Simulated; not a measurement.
Records of electronic-structure calculations.

Lattice dynamics of TcSn (built on the sites of a database entry of HfTc). The structure is cubic, space group Pm-3m (No. 221). Conventional cell: a = 3.221 Å, b = 3.221 Å, c = 3.221 Å, α = 90.00°, β = 90.00°, γ = 90.00°. Nearest to Sn lie 8 Tc at 2.79 Å. Nearest to Tc lie 8 Sn at 2.79 Å. Farther neighbours are not listed. The calculation used DFT PBEsol, scalar-relativistic, plane waves, PAW, with cutoff 500 eV, 12×12×12 k-mesh, 4×4×4 q-mesh, Methfessel-Paxton occupations, smearing width 0.15 eV in one of its runs. The space group after relaxation (within 0.01 Å) is Pm-3m, the volume per atom is 16.7 Å³ and the electronic character is no gap on this mesh. The highest optical mode at the zone centre (no LO-TO term) is 189 cm⁻¹, the lowest optical zone-centre mode is 189 cm⁻¹ and the lowest mode on the q mesh (acoustic modes at Γ apart) is 66.0 cm⁻¹. The highest frequency on the path or at a solved wavevector is 221 cm⁻¹ and the zero-point energy per atom is 26.6 meV. The heat capacity at 300 K is 23.9 J/(mol atoms K), the vibrational entropy at 300 K is 36.2 J/(mol atoms K) and the Debye temperature (second moment) is 278 K. The imaginary modes on the 4×4×4 q mesh are none. It took 5 runs, 5 min in all on 4 threads of Arm Neoverse V2, shared host (the runs of this entry). The structure is a minimum as far as tested: no mode is imaginary at the 10 irreducible wavevectors of the 4×4×4 mesh, and the softest away from the acoustic zeros lies at 66 cm⁻¹. The optical modes at Γ form one degenerate level at 189 cm⁻¹. The structure was built from a prototype and need not be the compound's stable phase. The program's warnings: eigensolver not converged. With no gap, or one that is small against the smearing, the frequencies hang on the k mesh and the smearing, most of all near Kohn anomalies. The phonon runs are without spin polarisation, although the cell has an odd electron count. Spin-orbit coupling is left out, which can matter for the heavy elements here. A phonon run warned that its eigensolver left some bands unconverged in a pass. The starting cell was built on a prototype and not taken from a measurement, so the phase need not exist. These are harmonic frequencies at zero temperature: anharmonic shifts, linewidths and thermal expansion are left out.

```xyz
2
Lattice="3.2214 0.0000 0.0000 0.0000 3.2214 0.0000 0.0000 0.0000 3.2214" Properties=species:S:1:pos:R:3 pbc="T T T"
Sn    0.0000    0.0000    0.0000
Tc    1.6107    1.6107    1.6107
```

[Logs are printed without paths, hosts, clocks, repeated set-up lines and the standing remarks that a program may print on its own settings, such as how far it seeks lower states.]

[Hosts, paths, dates, database ids (printed as entryN), source tags and the programs' standing remarks are cut or masked in the printed files.]
